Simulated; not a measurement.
# Effective band structure of PbHgF4 (Hg on 50 % of the Pb sites, one arrangement), part 2 of 3

Aim: the bands of PbHgF4 (Hg on 50 % of the Pb sites, one arrangement) unfolded onto the small cell's zone, to see what the second element does to them.

DFT, PBEsol, plane-wave PAW, default files, scalar-relativistic (the session's first sound run).

So far: The starting structure; Relaxing the atoms; Effective bands.

The structure was built from a prototype and need not be the compound's stable phase.

## (3) Effective bands (continued)

A(k,E), total over k along the path and E. Zero: valence-band maximum.

Ten even steps from '_' (0.0 eV⁻¹) to '@' (5.7 eV⁻¹), each cell a mean:
```
__..::..______________....______..__....__________::::______
______....________..::..____....________........______..____
________..::::::....______________________........______::::
____________________________________________________________
____________..__..__________________________________________
________..__________________________________........________
____________________..______________________________________
____________________________________________________________
____________________________________________________________
____________________________________________________________
________............______..______________........______....
......::__..................::::......::............::..__..
::========++++**++==--::::::::----::==--::::::::::::--::==**
@@##++--....____..::------==++##%%@@####--::::..::::----::__
..::::--::..______....--====::......::..==******++==--::____
____::..::==++====----::........______....__....__....::--++
::::..::----==++++==::==--==--::::::::::--========--::::==++
----======--::..::----::::::::----------::::::::::--==--::..
____________________________________________________________
____________________......__________________..........______
____________......______________________________________....
____________________________________________________________
```
Columns: k along the path (Å⁻¹) from 0 to 4.88 (not evenly spaced); rows upwards: E (eV) from -7.83 to 7.01.

Peaks of A(k,E) at the labelled points: for each region the eleven nearest the zero at most, each over 6 % of that point's highest, and the highest may be left out; weight and spread sum the levels within three half widths or 0.3 eV, so near peaks share levels. Peaks of the spectral function, the first 40 of 63 rows:

```csv
point,weight on,E (eV),A (1/eV),weight near the peak,rms spread of levels (eV)
Γ,total,-5.11,7.506,1.745,0.12
Γ,total,-4.85,4.026,1.745,0.12
Γ,total,-4.11,3.679,1.018,0.074
Γ,total,-3.97,3.491,1.051,0.096
Γ,total,-2.41,4.744,0.667,0
Γ,total,-2.07,21.72,3.972,0.022
Γ,total,-1.55,5.652,0.894,0.025
Γ,total,-0.93,4.759,0.752,0
X,total,-5.09,3.181,0.5,0
X,total,-4.51,3.32,0.5,0
X,total,-4.11,7.527,1.5,0.041
X,total,-3.73,9.193,3,0.138
X,total,-3.57,4.204,2.5,0.083
X,total,-1.63,7.631,2.5,0.153
X,total,-1.35,6.48,2,0.145
X,total,-0.93,3.306,0.5,0
X,total,-0.05,3.163,0.5,0
X,total,3.97,3.197,0.5,0
X,total,5.17,6.241,1,0
U,total,-4.31,3.595,2.042,0.213
U,total,-4.05,3.759,1.056,0.128
U,total,-3.29,6.081,1.932,0.098
U,total,-3.07,5.575,1.932,0.098
U,total,-2.11,5.628,0.874,0
U,total,-1.79,3.465,1.138,0.065
U,total,-1.65,4.98,1.738,0.175
U,total,-1.35,4.048,0.6,0
U,total,-1.05,2.897,0.429,0
U,total,-0.11,2.984,0.464,0
U,total,3.67,3.209,0.515,0
K,total,-3.61,2.217,0.305,0
K,total,-3.27,8.181,1.673,0.028
K,total,-2.51,2.077,0.339,0.099
K,total,-2.09,4.177,1.443,0.081
K,total,-1.99,5.533,1.966,0.132
K,total,-1.87,2.803,1.924,0.128
K,total,-1.75,3.852,1.446,0.106
K,total,-1.31,3.723,0.554,0
K,total,-0.95,3.908,0.821,0.064
K,total,-0.83,1.987,0.821,0.064
```

Edge weights, by row:

```
state (among the solved points)  E (eV)      k1      k2      k3  weight
                    valence top       0       0     0.5       0    0.25
                    valence top       0     0.5     0.5     0.5    0.25
                    valence top       0       0       0     0.5    0.25
                    valence top       0     0.5       0       0    0.25
              conduction bottom    2.39  0.5938  0.6875  0.0938   0.749
              conduction bottom    2.39  0.0938  0.1875  0.0938   0.251
```

The DOS has structure finer than the step of the table below, so its rows give means over 1 eV, whole bins alone (the curve runs from -23.0 to 8.80 eV). Peaks (eV: height): total -20.8: 39.4, -14.4: 81.3, -4.2: 23.1, -2.9: 22.7; F 2p -2.9: 18.7, -2.4: 13.7, -1.8: 19.8, -1.4: 13.6; Hg 5d -5.0: 12.7, -4.3: 14.0, -3.1: 4.16, -1.0: 3.75; Pb 6s -6.2: 6.00, -0.1: 2.75; Pb 6p 5.5: 5.05, 5.9: 5.53, 6.6: 5.38, 7.2: 5.44.

* holds the states left over by the projection beside any projected weight of its own. DOS against E, zero at the valence-band maximum; means over each step; 7 of 9 lines; values in states/eV/cell:

| E (eV) | total | F 2p | Hg 5d | Pb 6s | Pb 6p | Hg 6s | Hg 6p* |
| --- | --- | --- | --- | --- | --- | --- | --- |
| -22 | 1.8e-4 | 0 | 0 | 0 | 0 | 1.1e-5 | 0 |
| -21 | 15.8 | 0.00989 | 0.0661 | 0.0754 | 0.480 | 0.122 | 0.00152 |
| -20 | 0.165 | 9.3e-5 | 4.2e-4 | 8.4e-6 | 4.1e-4 | 3.8e-6 | 0 |
| -19 | 0 | 0 | 0 | 0 | 0 | 0 | 0 |
| -18 | 0 | 0 | 0 | 0 | 0 | 0 | 0 |
| -17 | 0 | 0 | 0 | 0 | 0 | 0 | 0 |
| -16 | 0 | 0 | 0 | 0 | 0 | 0 | 0 |
| -15 | 1.36 | 0.00565 | 7.9e-5 | 1.8e-5 | 1.3e-4 | 4.1e-5 | 0 |
| -14 | 18.6 | 0.0811 | 0.00140 | 2.6e-4 | 0.00170 | 3.4e-4 | 2.0e-5 |
| -13 | 0 | 0 | 0 | 0 | 0 | 0 | 0 |
| -12 | 0 | 0 | 0 | 0 | 0 | 0 | 0 |
| -11 | 0 | 0 | 0 | 0 | 0 | 0 | 0 |
| -10 | 0 | 0 | 0 | 0 | 0 | 0 | 0 |
| -9 | 0 | 0 | 0 | 0 | 0 | 0 | 0 |
| -8 | 0 | 0 | 0 | 0 | 0 | 0 | 0 |
| -7 | 0.515 | 0.192 | 0.0202 | 0.298 | 0.00110 | 5.4e-4 | 3.0e-4 |
| -6 | 3.48 | 1.18 | 0.0601 | 2.15 | 0.0140 | 0.0171 | 0.00470 |
| -5 | 11.7 | 3.94 | 7.30 | 0.0251 | 0.158 | 0.246 | 0.0196 |
| -4 | 12.5 | 3.96 | 7.47 | 0.146 | 0.124 | 0.707 | 0.0365 |
| -3 | 15.5 | 12.4 | 1.91 | 0.0301 | 0.799 | 0.0894 | 0.199 |
| -2 | 15.5 | 13.8 | 1.11 | 0.0278 | 0.281 | 0.0225 | 0.113 |
| -1 | 9.71 | 7.37 | 1.99 | 0.201 | 0.0367 | 0.0292 | 0.0480 |
| 0 | 3.08 | 2.06 | 0.0407 | 0.940 | 0.00776 | 0.00763 | 0.0163 |
| 1 | 1.6e-4 | 3.0e-5 | 0 | 0 | 3.2e-5 | 8.3e-5 | 2.3e-6 |
| 2 | 0.526 | 0.130 | 0.00148 | 0.0151 | 0.0548 | 0.287 | 0.00694 |
| 3 | 2.59 | 0.719 | 0.00473 | 0.0415 | 0.170 | 1.54 | 0.0247 |
| 4 | 0.888 | 0.247 | 3.5e-4 | 0.00107 | 0.0298 | 0.586 | 0.0116 |
| 5 | 1.15 | 0.161 | 0.00210 | 0.00312 | 0.846 | 0.0530 | 0.0349 |
| 6 | 5.32 | 0.597 | 0.00885 | 0.0240 | 4.05 | 0.227 | 0.222 |
| 7 | 4.72 | 0.515 | 0.00256 | 0.00756 | 3.86 | 0.0405 | 0.220 |
| 8 | 1.03 | 0.107 | 1.6e-4 | 2.5e-4 | 0.719 | 6.7e-4 | 0.198 |

Simulated valence spectra by photon energy, shown to 13 eV, since a deeper line would dwarf them at some energies; the 100 % can be that line's tail at the edge; this run's widths, added to any smearing of the DOS itself: Gaussian 0.15 eV, Lorentzian 0.05 eV. Intensity against binding energy, zero at the valence-band maximum; values in % of the maximum within 13 eV:

```csv
binding energy (eV),21.2 eV,40.8 eV,60 eV,1486.7 eV,5950 eV
-1.0,0.293,0.187,0.247,0.103,0.102
-0.5,0.561,0.334,0.454,0.170,0.181
0.0,15.1,7.38,11.0,3.00,4.44
0.5,12.0,6.21,9.08,2.56,3.24
1.0,62.2,42.6,53.6,24.4,22.0
1.5,69.0,43.6,57.6,20.7,17.8
2.0,84.3,45.9,66.7,12.2,8.12
2.5,73.8,41.8,58.4,15.4,12.5
3.0,96.6,59.0,78.5,27.7,24.5
3.5,25.5,15.5,20.7,7.42,6.85
4.0,56.7,60.9,60.2,62.0,62.4
4.5,81.8,84.9,85.2,83.8,83.4
5.0,85.3,85.9,87.5,82.2,81.2
5.5,2.30,2.19,2.29,2.07,2.11
6.0,6.81,3.18,4.53,3.58,6.38
6.5,9.94,4.80,6.77,4.63,8.14
7.0,0.465,0.335,0.408,0.311,0.394
7.5,0.224,0.195,0.229,0.181,0.200
8.0,0.155,0.149,0.177,0.141,0.150
8.5,0.117,0.125,0.151,0.122,0.128
9.0,0.0928,0.113,0.138,0.115,0.119
9.5,0.0760,0.108,0.134,0.115,0.119
10.0,0.0636,0.110,0.139,0.123,0.126
10.5,0.0542,0.119,0.153,0.139,0.143
11.0,0.0468,0.138,0.179,0.167,0.173
11.5,-,0.172,0.226,0.214,0.223
12.0,-,0.234,0.311,0.299,0.313
12.5,-,0.358,0.478,0.465,0.488
```

Maxima picked by a test of local sharpness, so broad peaks and shoulders can be missing; peaks within 0.45 eV of a curve's cut are left out. Valence peaks, by row, the first 40 of 52 rows:

```csv
photon energy (eV),binding energy (eV),height (% of the maximum within 13 eV),main shell,its share (%)
21.2,6.228,18.85,F 2p,74.18
21.2,4.928,92.19,Hg 5d,62.28
21.2,4.228,95.99,Hg 5d,66.61
21.2,2.928,99.48,F 2p,85.39
21.2,2.478,75.06,F 2p,88.01
21.2,1.828,100,F 2p,93.56
21.2,1.378,80.04,F 2p,80.19
21.2,1.078,70.13,F 2p,77.2
21.2,0.1779,26.59,F 2p,91.15
40.8,20.83,15.5,F 2s,81.95
40.8,14.38,445.2,Pb 5d,99.81
40.8,6.228,8.523,F 2p,82.09
40.8,4.928,92.48,Hg 5d,81.37
40.8,4.278,100,Hg 5d,85
40.8,3.028,59.19,F 2p,65.28
40.8,2.478,42.63,F 2p,77.53
40.8,1.828,55.13,F 2p,84.92
40.8,1.378,52.56,F 2p,61.1
40.8,1.078,47.9,F 2p,56.56
40.8,0.1779,13.02,F 2p,93.16
60,20.83,44.13,F 2s,92.92
60,14.38,598.1,Pb 5d,99.77
60,6.228,12.4,F 2p,86.51
60,4.928,94.4,Hg 5d,72.07
60,4.228,100,Hg 5d,75.78
60,2.928,79.41,F 2p,82.03
60,2.478,59.43,F 2p,85.24
60,1.828,79.51,F 2p,90.24
60,1.378,67.81,F 2p,72.58
60,1.078,60.37,F 2p,68.77
60,0.1779,19.48,F 2p,95.39
1487,20.83,121.5,F 2s,96.72
1487,14.38,589,Pb 5d,99.85
1487,6.228,8.986,Pb 6s,68.1
1487,4.928,88.37,Hg 5d,96.54
1487,4.278,100,Hg 5d,96.37
1487,3.078,30.92,Hg 5d,80.08
1487,2.478,15.74,Hg 5d,66.34
1487,1.778,15.73,Hg 5d,58.07
1487,1.328,28.02,Hg 5d,83.35
```

The intensity has structure finer than the step of the table below, so its rows give means over 1 eV, whole bins alone (the curve runs from -23.0 to 1.40 eV). Peaks (eV: height): F K -1.9: 99.7; F K, E along x -1.9: 101; F K, E along y -1.9: 101; F K, E along z -2.9: 96.9, -1.6: 106.

Shapes are the site's partial DOS without matrix elements, which overweights lines from ligand s bands. Table of intensity by emission energy less the core level's binding energy, zero at the valence-band maximum; means over each step; values in % of the unpolarised maximum:

```
emission energy less the core level's binding energy (eV)     F K  F K, E along x  F K, E along y  F K, E along z
                                                      -22  0.0328          0.0325          0.0325          0.0334
                                                      -21  0.0871          0.0813          0.0813          0.0988
                                                      -20  0.0471          0.0456          0.0456          0.0499
                                                      -19  0.0426          0.0424          0.0424          0.0428
                                                      -18  0.0483          0.0483          0.0483          0.0485
                                                      -17  0.0566          0.0565          0.0565          0.0568
                                                      -16  0.0711          0.0710          0.0710          0.0714
                                                      -15   0.258           0.259           0.259           0.258
                                                      -14   0.478           0.461           0.461           0.513
                                                      -13   0.121           0.120           0.120           0.123
                                                      -12   0.136           0.136           0.136           0.136
                                                      -11   0.171           0.171           0.171           0.172
                                                      -10   0.229           0.228           0.228           0.229
                                                       -9   0.329           0.329           0.329           0.331
                                                       -8   0.559           0.558           0.558           0.560
                                                       -7    3.28            3.38            3.38            3.10
                                                       -6    8.91            7.91            7.91            10.9
                                                       -5    27.0            28.9            28.9            23.2
                                                       -4    33.2            32.8            32.8            34.1
                                                       -3    80.1            79.0            79.0            82.5
                                                       -2    93.1            93.4            93.4            92.4
                                                       -1    53.7            53.6            53.6            53.8
                                                        0    15.4            15.8            15.8            14.5
```

Window up to 8.8 eV. Shell moments, by row:

```csv
element,shell,occupied states an atom,centre of occupied part (eV),rms width of occupied part (eV),centre up to the window's top (eV),rms width up to the window's top (eV)
Hg,6s,0.621,-5.717,5.137,0.5783,5.194
Hg,6p*,0.2195,-2.702,1.525,5.143,4.658
Hg,5d,9.985,-3.956,1.558,-3.947,1.584
Pb,6s,1.947,-4.664,3.54,-4.459,3.75
Pb,6p,0.9515,-7.6,7.794,4.107,6.105
Pb,5d,9.998,-14.33,0.877,-14.33,0.8994
F,2s,1.941,-20.49,2.43,-19.79,4.841
F,2p,5.626,-2.625,1.483,-2.227,2.261
```

The broadened DOS, unweighted empty DOS by E, zero at the valence-band maximum; read off at these points:

```csv
E (eV),"broadened DOS, unweighted empty DOS (states/eV/cell)"
1.000,4.0e-4
1.250,0.00632
1.500,0.0400
1.750,0.129
2.000,0.415
2.250,0.986
2.500,1.61
2.750,2.15
3.000,3.08
3.147,3.23
3.250,2.97
3.500,2.19
3.750,1.54
4.000,0.682
4.250,0.172
4.500,0.0299
4.750,0.0832
5.000,0.627
5.250,2.37
5.500,4.71
5.750,5.62
6.000,5.19
6.250,4.92
6.500,5.05
6.750,4.52
7.000,4.44
7.250,4.64
7.500,3.45
7.750,1.84
8.000,0.856
```

ELF in the ac plane at fractional y = 0.000, with atoms of Hg and Pb within 0.2 Å of it. It is the smooth field of the valence electrons, not physical close to the nuclei.

Ten even steps from '0' (0.00) to '9' (0.69), each cell a mean:
```
8752100000001468
7641000000001257
4320000000000124
2100000111000011
0000012453100000
0000035666410000
0000255213641000
0001364001652000
0000354102641000
0000146445520000
0000014565310000
1000001232000001
3210000000000013
6531000000000246
7752000000001367
9863100000001478
```
Columns run along a (5.8 Å), rows up along c (5.8 Å). Atoms in or near the plane, at fractional coordinates: Hg at (0.00, 0.00), Pb at (0.50, 0.50).

Electrostatic potential energy in the ac plane at fractional y = 0.000, with atoms of Hg and Pb within 0.2 Å of it. With pseudopotentials it is smooth inside the atoms' cores, unlike the true potential.

Ten even steps from '0' (-36 eV) to '9' (12 eV), each cell a mean:
```
0038999999999610
0268999999999841
6789999999999986
9999999999999999
9999998778899999
9999985213789999
9999861110389999
9999850231179999
9999850121279999
9999973001589999
9999987556899999
9999999888999999
7899999999999988
3479999999999863
0048999999999720
0037999999999600
```
Columns run along a (5.8 Å; values clipped at the 3rd and 97th percentile), rows up along c (5.8 Å). Atoms in or near the plane, at fractional coordinates: Hg at (0.00, 0.00), Pb at (0.50, 0.50).

Valence density in the ac plane at fractional y = 0.000, with atoms of Hg and Pb within 0.2 Å of it. It is the smooth field of the valence electrons, not physical close to the nuclei.

Values in e/Å³, 16 rows by 16 columns, each cell a mean:
```
12  7  2  0  0  0  0  0  0  0  0  0  0  1  4 10
 5  3  1  0  0  0  0  0  0  0  0  0  0  0  1  4
 1  1  0  0  0  0  0  0  0  0  0  0  0  0  0  1
 0  0  0  0  0  0  0  0  0  0  0  0  0  0  0  0
 0  0  0  0  0  0  0  0  0  0  0  0  0  0  0  0
 0  0  0  0  0  0  1  1  2  1  0  0  0  0  0  0
 0  0  0  0  0  0  2  4  5  3  1  0  0  0  0  0
 0  0  0  0  0  1  3  7  9  5  2  0  0  0  0  0
 0  0  0  0  0  1  2  6  7  4  1  0  0  0  0  0
 0  0  0  0  0  0  1  2  3  2  1  0  0  0  0  0
 0  0  0  0  0  0  0  1  1  0  0  0  0  0  0  0
 0  0  0  0  0  0  0  0  0  0  0  0  0  0  0  0
 0  0  0  0  0  0  0  0  0  0  0  0  0  0  0  0
 3  1  0  0  0  0  0  0  0  0  0  0  0  0  1  2
 9  5  1  0  0  0  0  0  0  0  0  0  0  1  3  7
15  9  3  0  0  0  0  0  0  0  0  0  0  1  5 12
```
Columns run along a (5.8 Å), rows up along c (5.8 Å). Atoms in or near the plane, at fractional coordinates: Hg at (0.00, 0.00), Pb at (0.50, 0.50).

Recipe: projected DOS times atomic cross section and asymmetry factor (unpolarised light, 54.7° from the beam), occupied states only, Fermi edge at 20 K, a Lorentzian width of 0.05 eV growing by 0 eV per eV of binding energy, and a resolution of 0.15 eV. Curves are cut 10 eV under the photon energy, above any shell that the free atom's threshold puts out of reach, or at the lower edge of the window: 11.2 eV at 21.2 eV, 23 eV at 40.8 eV, 23 eV at 60 eV, 23 eV at 1486.7 eV and 23 eV at 5950 eV. A star in tables and legends marks shells that hold the states left over by the projection (0.4 % of the filled ones), a stand-in for orbitals that the files don't project on. Matrix elements of the solid and inelastic losses aren't modelled, nor non-dipole terms, which matter above 3 keV.

Share of each shell in the spectrum's area (%), by photon energy:

| shell | 21.2 eV | 40.8 eV | 60 eV | 1486.7 eV | 5950 eV |
| --- | --- | --- | --- | --- | --- |
| Hg 5d | 29.2 | 32.6 | 23.0 | 35.2 | 36.9 |
| Pb 6s | 0.9 | 0.0 | 0.1 | 1.2 | 2.9 |
| Pb 5d | 0.0 | 36.3 | 38.0 | 45.8 | 50.6 |
| F 2s | 0.0 | 1.6 | 3.9 | 13.7 | 7.6 |
| F 2p | 68.7 | 29.3 | 35.0 | 3.5 | 0.5 |

Cross sections used, in Mb an electron:

```
shell  21.2 eV  40.8 eV  60 eV  1486.7 eV  5950 eV
Hg 5d      1.9      4.1    1.6     0.0028   1.1e-4
Pb 6s     0.31    0.029  0.020     4.9e-4   4.6e-5
Pb 5d        -      4.5    2.6     0.0037   1.5e-4
 F 2s        -     0.25   0.35     0.0014   3.0e-5
 F 2p      2.0      1.6    1.1     1.3e-4   6.9e-7
```

States with weight above 0.08 nearest the zero at Γ of the zone, within the window kept, -6.7 to 7.0 eV (levels that the program groups as degenerate share a row):

```csv
E (eV),"weight, total"
-4.85,0.59
-4.11,0.52
-3.96,0.50
-2.40,0.67
-2.07,0.94
-2.06,1.96
-2.02,1.08
-1.55,0.83
-0.94,0.75
2.47,0.20
```

States with weight above 0.08 nearest the zero at X of the zone, within the window kept, -6.7 to 7.0 eV (levels that the program groups as degenerate share a row):

```
E (eV)  weight, total
 -3.80           0.50
 -3.78           0.50
 -3.72           1.00
 -3.56           0.50
 -1.69           0.50
 -1.64           0.50
 -1.62           0.50
 -1.34           1.00
 -0.92           0.50
 -0.06           0.50
```

States with weight above 0.08 nearest the zero at U of the zone, within the window kept, -6.7 to 7.0 eV (levels that the program groups as degenerate share a row):

```csv
E (eV),"weight, total"
-3.20,0.10
-3.13,0.24
-3.07,0.73
-2.10,0.87
-1.79,0.30
-1.79,0.12
-1.66,0.72
-1.35,0.60
-1.04,0.43
-0.11,0.46
```

States with weight above 0.08 nearest the zero at K of the zone, within the window kept, -6.7 to 7.0 eV (levels that the program groups as degenerate share a row):

```
E (eV)  weight, total
 -3.22           0.78
 -2.51           0.30
 -2.09           0.48
 -1.99           0.71
 -1.86           0.21
 -1.75           0.52
 -1.31           0.55
 -0.96           0.58
 -0.81           0.24
  2.72           0.71
```

The largest force component on a free atom is 0.013 eV/Å, so the atoms are at rest for these settings too.

Run time: 5.9 s on 8 threads of Intel Xeon at 2.80GHz (Skylake/Cascade Lake), shared host (SCF, states at listed k-points, fields at the nuclei and DOS, PBEsol, HgPbF4, 12 atoms, k-mesh 4×4×4, cutoff 420 eV).

(Part 2 of 3 ends here.)

[Logs are printed without paths, hosts, clocks, repeated set-up lines and the standing remarks that a program may print on its own settings, such as how far it seeks lower states.]

[Hosts, paths, dates, database ids (printed as entryN), source tags and the programs' standing remarks are cut or masked in the printed files.]

[Maps of the electrostatic potential energy from the program leave out the sawtooth potential of an applied field or a dipole correction, so their vacuum need not be flat; work functions include it.]
